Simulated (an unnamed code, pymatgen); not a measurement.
# Powder pattern of Zn2Bi

Space group Fd-3m (no. 227, origin choice 1), a = 7.7944 Å.

| site | atom | x | y | z |
| --- | --- | --- | --- | --- |
| 8b | Bi | 1/4 | 3/4 | 1/4 |
| 16c | Zn | 7/8 | 7/8 | 1/8 |

The structure is made up (other elements in a known structure type) and was relaxed with DFT (PBEsol) in that symmetry; it need not be stable.

Give the powder pattern for Cu Kα1 X-rays, λ = 1.54056 Å, 2θ from 5° to 80° (lines of intensity 0.1 or more; no thermal factor).

```
2θ (°)   d (Å)      I       hkl
19.712  4.5001   19.3       111
32.463  2.7557   69.7       220
38.266  2.3501  100.0       311
40.039  2.2500   12.6       222
46.569  1.9486    1.4       400
51.033  1.7882    5.6       331
57.913  1.5910   27.9       422
61.796  1.5000   32.8  511, 333
67.979  1.3779   23.6       440
71.558  1.3175    4.6       531
77.368  1.2324   12.4       620
```

The strongest lines are 311 at 38.27°, 220 at 32.46° and 511+333 at 61.80°. Calculated with pymatgen: kinematic powder X-ray diffraction, neutral independent atoms without anomalous dispersion, Lorentz-polarisation factor of an unpolarised beam without monochromator.

Intensity goes as |F|² × multiplicity × Lorentz-polarisation factor, with F = Σ f exp(−B s²) × Σ exp 2πi(hx + ky + lz) over the elements, s = sin θ/λ (f in electrons):

| hkl | s (Å⁻¹) | Bi: f·T × phase sum | Zn: f·T × phase sum | abs F | m | LP | I |
| --- | --- | --- | --- | --- | --- | --- | --- |
| 311 | 0.213 | 69.20 × (-4.00-4.00i) | 23.83 × (-5.66-5.66i) | 582.1 | 24 | 15.9 | 100.0 |
| 220 | 0.181 | 71.76 × (8.00) | 24.98 × (0.00) | 574.1 | 12 | 22.8 | 69.7 |
| 531 | 0.380 | 56.86 × (-4.00-4.00i) | 18.07 × (5.66+5.66i) | 177.1 | 48 | 4.0 | 4.6 |

For 311, |F| is 62 % of what all atoms in phase would give; for 531 it is 24 %.

Give the powder pattern for neutrons of λ = 1.622 Å, 2θ from 5° to 90° (lines of intensity 0.5 or more; isotropic B of 0.52 Å² (Bi) and 0.73 Å² (Zn)).

```tsv
2θ (°)	d (Å)	I	hkl
34.231	2.7557	36.6	220
40.375	2.3501	100.0	311
42.254	2.2500	28.5	222
49.189	1.9486	0.9	400
61.292	1.5910	25.3	422
65.457	1.5000	55.9	511, 333
72.114	1.3779	51.5	440
82.305	1.2324	16.2	620
86.047	1.1886	27.9	533
87.290	1.1750	24.8	622
```

The strongest lines are 311 at 40.38°, 511+333 at 65.46° and 440 at 72.11°. Calculated with pymatgen: kinematic powder neutron diffraction, constant wavelength, bound coherent scattering lengths of natural elements, Lorentz factor 1/(sin² θ cos θ), nuclear scattering alone.

Scattering powers: Bi Z = 83, b = 8.532 fm and Zn Z = 30, b = 5.68 fm.

Wall times of the underlying runs (Zn2Bi), all on 4 threads of Arm Neoverse V1, shared host:

| program | run | level | atoms | k-mesh | cutoff | wall time |
| --- | --- | --- | --- | --- | --- | --- |
| pymatgen | X-ray powder pattern | – | – | – | – | 1.8 s |
| pymatgen | neutron powder pattern | – | – | – | – | 1.9 s |
| unnamed code | cell relaxation | PBEsol | 6 | 6×6×6 | 420 eV | 7.6 s |

[Logs are printed without paths, hosts, clocks, repeated set-up lines and the standing remarks that a program may print on its own settings, such as how far it seeks lower states.]

[A formula made up here can match a known compound.]
